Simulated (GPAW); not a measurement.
# A Pb chain with one Mn atom in line: transmission at several levels, part 2 of 2

Wanted: the zero-bias transmission of a Pb chain with one Mn atom in line on a ladder of levels, with run times.

GPAW 26.7.0; GPAW LCAO, PAW setups; Landauer transmission from Green's functions with principal layers (ASE), zero bias.

So far, conductance (G₀): step 2 (double-zeta polarised basis, PBE, GPAW) 1.36; step 3 (basis szp(dzp), PBE, GPAW) 1.29; step 4 (basis sz(dzp), PBE, GPAW) 1.41; step 5 (RPBE) 1.06.

### 8. Broadening 0.001, density threshold 1e-06: eta = 0.001 and conv = 1e-06

The broadening keeps the Green's functions finite; too large a value absorbs electrons where channels are open and leaks them where none are. The Hamiltonian is taken from the last density. The density threshold is one of the tests that end the cycle; the energy must settle too, so a loose value may not be the test that decides.

This step: GPAW LCAO, PAW setups; Landauer transmission from Green's functions with principal layers (ASE), zero bias (GPAW 26.7.0).

Contents of run.py:

```python
import json
import numpy as np
from ase import Atoms
from ase.transport.calculators import TransportCalculator
from gpaw import GPAW, FermiDirac
from gpaw.lcao.tools import get_lcao_hamiltonian
from scipy.linalg import eigh

# The junction with lead layers at both ends, along the third cell vector
device = Atoms(
    ['Pb', 'Pb', 'Pb', 'Pb', 'Pb', 'Mn', 'Pb', 'Pb', 'Pb', 'Pb', 'Pb'],
    positions=[
        [4.50000, 4.50000, 1.45000],
        [4.50000, 4.50000, 4.35000],
        [4.50000, 4.50000, 7.25000],
        [4.50000, 4.50000, 10.15000],
        [4.50000, 4.50000, 13.05000],
        [4.50000, 4.50000, 15.67980],
        [4.50000, 4.50000, 18.30960],
        [4.50000, 4.50000, 21.20960],
        [4.50000, 4.50000, 24.10960],
        [4.50000, 4.50000, 27.00960],
        [4.50000, 4.50000, 29.90960]],
    cell=[[9.0, 0.0, 0.0], [0.0, 9.0, 0.0], [0.0, 0.0, 31.3596]],
    pbc=True,
    magmoms=[0.0, 0.0, 0.0, 0.0, 0.0, 4.0, 0.0, 0.0, 0.0, 0.0, 0.0])

# One principal layer of the lead: the first 3 atoms of the device
lead = Atoms(
    ['Pb', 'Pb', 'Pb'],
    positions=[
        [4.50000, 4.50000, 1.45000],
        [4.50000, 4.50000, 4.35000],
        [4.50000, 4.50000, 7.25000]],
    cell=[[9.0, 0.0, 0.0], [0.0, 9.0, 0.0], [0.0, 0.0, 8.7]],
    pbc=True,
    magmoms=[0.0, 0.0, 0.0])

settings = dict(mode='lcao', basis='dzp', xc='PBE', h=0.18,
                occupations=FermiDirac(0.1), maxiter=250,
                mixer=dict(beta=0.05, nmaxold=8, weight=100.0),
                convergence=dict(density=1e-06))
energies = np.arange(-3, 3 + 1e-9, 0.075)
eta = 0.001
n1, n2 = 1, 1
# k and -k transmit alike, so half of the mesh across the current serves
mesh = [(i, j) for i in range(n1) for j in range(n2) if (i, j) <= (-i % n1, -j % n2)]
weights = np.array([1 if (i, j) == (-i % n1, -j % n2) else 2 for i, j in mesh]) / (n1 * n2)


def ground_state(atoms, size, txt):
    atoms.calc = GPAW(kpts={'size': size, 'gamma': True}, symmetry={'tolerance': 1e-3}, txt=txt, **settings)
    atoms.get_potential_energy()
    return atoms.calc.get_fermi_level()


def blocks(atoms, fermi, points, nz, cells):
    """H - E_F S and S between cell 0 and the cells above it, at each point across the current."""
    kz = np.arange(nz) / nz
    calc = atoms.calc.fixed_density(kpts=[(*k, z) for k in points for z in kz], symmetry='off', txt=None)
    H, S = get_lcao_hamiltonian(calc)
    H = (H - fermi * S).reshape(len(H), len(points), nz, *S.shape[1:])
    S = S.reshape(H.shape[1:])
    phases = [np.exp(-2j * np.pi * kz * R) / nz for R in cells]
    return [(np.einsum('skzij,z->ksij', H, p), np.einsum('kzij,z->kij', S, p)) for p in phases]


def pair(a, b):
    return np.block([[a, b], [b.T.conj(), a]])


def count_channels(h, s, cells, nk=240):
    """Half the number of times that the lead's bands cross each energy, unfolded to its shortest repeat."""
    b = len(h) // cells
    bands = []
    for k in (np.arange(nk + 1) + 0.5) / nk:
        hk, sk = h[:b, :b].copy(), s[:b, :b].copy()
        for R in range(1, cells):
            phase, block = np.exp(2j * np.pi * k * R), slice(R * b, (R + 1) * b)
            hk += h[:b, block] * phase + (h[:b, block] * phase).T.conj()
            sk += s[:b, block] * phase + (s[:b, block] * phase).T.conj()
        w, u = eigh(sk)
        x = u[:, w > 1e-5] / w[w > 1e-5]**0.5  # drop near-dependent combinations
        bands.append(np.r_[eigh(x.T.conj() @ hk @ x, eigvals_only=True), [1e9] * (w <= 1e-5).sum()])
    below = np.array(bands)[:, :, None] < energies
    return (below[1:] != below[:-1]).sum((0, 1)) / 2


fermi_lead = ground_state(lead, (1, 1, 13), 'lead.txt')
fermi_device = ground_state(device, (1, 1, 3), 'device.txt')
T, channels, eigen, tail, misfit, shifts = [], [], [], 0.0, 0.0, []
for first in range(0, len(mesh), 459):
    points = [(i / n1, j / n2) for i, j in mesh[first:first + 459]]
    (H0k, S0k), (H1k, S1k), (H2k, _) = blocks(lead, fermi_lead, points, 5, range(3))
    [(Hk, Sk)] = blocks(device, fermi_device, points, 2, [0])
    tail = max(tail, abs(H2k).max())
    for H0, S0, H1, S1, H, S in zip(H0k, S0k, H1k, S1k, Hk, Sk):
        n = len(S0)
        # Shift the lead onto the potential of the device's first layer
        shift = ((H[:, 0, 0] - H0[:, 0, 0]) / S0[0, 0]).real.mean()
        shifts.append(shift)
        misfit = max(misfit, abs(H[:, :n, :n] - H0 - shift * S0).max())
        Tk, Ck, Ek = [], [], []
        for s in range(len(H)):
            t = s % len(H0)  # a lead without moments serves both spins
            h1, s1 = pair(H0[t] + shift * S0, H1[t] + shift * S1), pair(S0, S1)
            leads = dict(h1=h1, s1=s1, energies=energies, eta=eta, eta1=eta, eta2=eta)
            calc = TransportCalculator(h=H[s], s=S, eigenchannels=3, **leads)
            Tk.append(calc.get_transmission())
            Ek.append(np.sort(calc.eigenchannels_ne, axis=0)[::-1])
            Ck.append(count_channels(h1, s1, 6))
        T.append(Tk)
        channels.append(Ck)
        eigen.append(Ek)
T, channels = np.array(T), np.array(channels)
mean, open_channels = np.einsum('kse,k->se', T, weights), np.einsum('kse,k->se', channels, weights)

print(f'basis functions: device {len(S)}, principal layer {n}')
print(f'Fermi level: lead {fermi_lead:.4f} eV, device {fermi_device:.4f} eV; lead shifted by {np.mean(shifts):.4f} eV')
print(f'largest coupling past the next layer {tail:.2e} eV, largest misfit of the first layer {misfit:.3f} eV')
print('  E-E_F (eV)   ' + 'T up        T down      channels up  channels down')
for e, t, c in zip(energies, mean.T, open_channels.T):
    print(f'{e:10.3f}  ', *[f'{x:11.4e}' for x in t], *[f'{x:9.4f}' for x in c])

kT = 8.617333e-5 * 200
fine = np.linspace(energies[0], energies[-1], 4001)
both = np.exp(np.interp(fine, energies, np.log(np.maximum(mean.sum(0) * 2 / len(mean), 1e-30))))
fermi = lambda mu: 1 / (1 + np.exp(np.clip((fine - mu) / kT, -200, 200)))
slope = fermi(0) * (1 - fermi(0)) / kT
G = np.trapezoid(both * slope, fine) / 2
seebeck = -np.trapezoid(both * slope * fine, fine) / (2 * G * 200) * 1e6
print(f'conductance at 200 K: {G:.5g} G0 a cell; thermopower {seebeck:.4g} uV/K')
bias = [0.1, 0.2, 0.5, 1.0, 1.5, 2.0]
current = [38.74 * np.trapezoid(both * (fermi(V / 2) - fermi(-V / 2)), fine) for V in bias]
for V, I in zip(bias, current):
    print(f'current from the zero-bias T(E) at {V} V: {I:.5g} uA')
zero = abs(energies).argmin()
json.dump(dict(energies=energies.tolist(), T=mean.tolist(), channels=open_channels.tolist(), G=G, seebeck=seebeck,
               bias=bias, current=current, tail=tail, misfit=misfit, shift=np.mean(shifts), n_device=len(S), n_lead=n,
               fermi=[fermi_lead, fermi_device], energy=device.get_potential_energy(),
               moments=device.get_magnetic_moments().tolist(), mesh=mesh, weights=weights.tolist(),
               T_k=T[:, :, zero].tolist(), eigen=np.array(eigen[0]).tolist()), open('result.json', 'w'))
```

The run is started by

```
> OMP_NUM_THREADS=1 OPENBLAS_NUM_THREADS=1 python run.py
```

The job ended after 4.5 min (1 thread of Intel Xeon Platinum 8488C (Sapphire Rapids), shared host; peak memory 1.9 GiB).

This step gave:

| Item | Value |
| --- | --- |
| conductance | 1.339 G₀ |
| thermopower | -5.329 μV/K |
| largest coupling past the next principal layer | 2.76e-8 eV |
| largest misfit of the first principal layer | 0.08769 eV |
| shift that aligns the lead | 0.005439 eV |
| transmission at the Fermi level, spin up | 1.610 |
| transmission at the Fermi level, spin down | 1.051 |

Each spin. The transmission, zone mean by energy, zero at the Fermi level:

```csv
energy (eV),"T, spin up","T, spin down"
-3.00,2.0e-5,6.5e-10
-2.85,4.3e-8,3.5e-9
-2.70,4.0e-8,3.4e-8
-2.55,1.1e-7,1.7e-6
-2.33,0.543,0.979
-2.17,0.949,0.957
-2.02,0.966,0.895
-1.88,0.963,0.838
-1.73,0.955,0.790
-1.57,0.948,0.750
-1.35,0.938,0.702
-1.20,0.932,0.676
-1.05,0.927,0.654
-0.90,0.922,0.636
-0.75,0.917,0.621
-0.60,1.09,2.19
-0.38,1.19,1.93
-0.23,1.24,1.33
-0.07,1.42,1.08
0.00,1.61,1.05
0.07,1.87,1.07
0.23,2.43,1.20
0.38,2.65,1.41
0.60,2.59,1.64
0.75,2.51,1.75
0.90,2.54,1.20
1.05,2.64,1.78
1.20,2.74,2.07
1.35,2.79,2.34
1.43,2.79,2.43
1.57,2.76,2.49
1.73,2.66,2.48
1.88,2.50,2.44
2.02,2.32,2.40
2.17,2.17,2.31
2.33,2.01,2.11
2.55,1.63,1.58
2.70,1.24,1.16
2.85,0.887,0.667
3.00,0.862,0.608
```

Not self-consistent under bias; the bias window is split evenly. Current through one cell, from the zero-bias transmission against bias:

```csv
bias (V),"current through one cell, from the zero-bias transmission (μA)"
0.100,10.4
0.200,21.0
0.500,55.4
1.000,124
1.500,194
2.000,250
```

Table of transmission of the three most open eigenchannels by energy, zero at the Fermi level:

```csv
energy (eV),channel 1 up,channel 2 up,channel 3 up,channel 1 down,channel 2 down,channel 3 down
-3.000,2.0e-5,1.1e-11,0,6.4e-10,6.8e-12,0
-2.475,3.0e-7,6.3e-12,0,2.7e-4,4.1e-12,0
-2.025,0.966,5.6e-12,0,0.895,3.5e-12,0
-1.500,0.944,5.0e-12,0,0.732,3.1e-12,0
-0.975,0.924,4.4e-12,0,0.645,2.6e-12,0
-0.525,0.910,0.118,0.118,0.806,0.806,0.602
0.000,0.891,0.359,0.359,0.577,0.237,0.237
0.525,0.879,0.879,0.872,0.582,0.502,0.502
0.975,0.861,0.861,0.860,0.620,0.620,0.390
1.500,0.963,0.963,0.853,0.980,0.980,0.517
2.025,0.851,0.736,0.736,0.929,0.929,0.543
2.475,0.852,0.469,0.469,0.605,0.605,0.570
3.000,0.862,9.1e-9,9.1e-9,0.608,9.1e-9,9.1e-9
```

The conductance, 1.34 G₀, lies 1.2 % below that of the dzp run.

### 9. A second varied run

A last run, with other settings again.

run.py, as its differences from that of step 8:

```diff
@@ -39,7 +39,7 @@
 settings = dict(mode='lcao', basis='dzp', xc='PBE', h=0.18,
-                occupations=FermiDirac(0.1), maxiter=250,
+                occupations=FermiDirac(0.1), maxiter=60,
                 mixer=dict(beta=0.05, nmaxold=8, weight=100.0),
-                convergence=dict(density=1e-06))
+                convergence=dict(density=0.0001))
 energies = np.arange(-3, 3 + 1e-9, 0.075)
-eta = 0.001
+eta = 0.0001
 n1, n2 = 1, 1
@@ -88,3 +88,3 @@
 
-fermi_lead = ground_state(lead, (1, 1, 13), 'lead.txt')
+fermi_lead = ground_state(lead, (1, 1, 1), 'lead.txt')
 fermi_device = ground_state(device, (1, 1, 3), 'device.txt')
```

The job ended after 3.4 min (1 thread; peak memory 1.9 GiB).

The run finished. A setting was moved off its sound value on purpose, so it serves as a test and not as the result.

The fault put into the input: one k-point along the lead (lead_nz = 1).

Side by side:

```csv
quantity,this run,sound run,difference
conductance (G₀),1.3763,1.3553,0.0211
thermopower (μV/K),-5.2496,-5.3056,0.0560
largest coupling past the next principal layer (eV),2.748e-8,2.756e-8,-7.8e-11
largest misfit of the first principal layer (eV),0.16235,0.087157,0.0752
shift that aligns the lead (eV),0.83656,0.0055005,0.831
"transmission at the Fermi level, spin up",1.7014,1.6291,0.0723
"transmission at the Fermi level, spin down",1.0356,1.0635,-0.0279
```

The two runs differ clearly in the shift that aligns the lead: 0.837 eV against 0.00550 eV.

### 10. Summary of results

| Item | Value |
| --- | --- |
| conductance | 1.36 G₀ |
| transmission at the Fermi level, mean of the spins | 1.35 |
| thermopower | -5.31 μV/K |

What this shows: In the dzp basis the junction conducts 1.36 G₀ at 200 K, with T = 1.35 as the mean of the two spins at the Fermi level; the sz basis reaches that conductance within 10 %. The negative thermopower says that the thermally weighted transmission is larger above the Fermi level, as for electron-like transport. The current is spin polarised: 21 % at the Fermi level, counted as (up - down)/(up + down). Measured against the first run (dzp), the nearest curve is that of dzp-RPBE (r.m.s. 0.21) and the farthest that of sz (0.31). Over the compared runs wall time goes from 117 s (sz) to 212 s (dzp-RPBE), on a shared host. The geometry was built from estimated bond lengths and not relaxed, so the numbers describe this model structure. Spin-orbit coupling is left out, which matters for the heavy atoms here. An evenly spaced straight chain is an idealisation: free chains tend to dimerise, zigzag or, where a band edge lies near the Fermi level, turn magnetic. The currents use the zero-bias T(E) throughout, which holds only while the bias is small against the distance to the nearest feature. One magnetic start was tried; another order may lie lower. The energy step is wider than the thermal energy, so the conductance and thermopower rest on interpolation of T(E).

[Logs are printed without paths, hosts, clocks, repeated set-up lines and the standing remarks that a program may print on its own settings, such as how far it seeks lower states.]

[Hosts, paths, dates, database ids (printed as entryN), source tags and the programs' standing remarks are cut or masked in the printed files.]
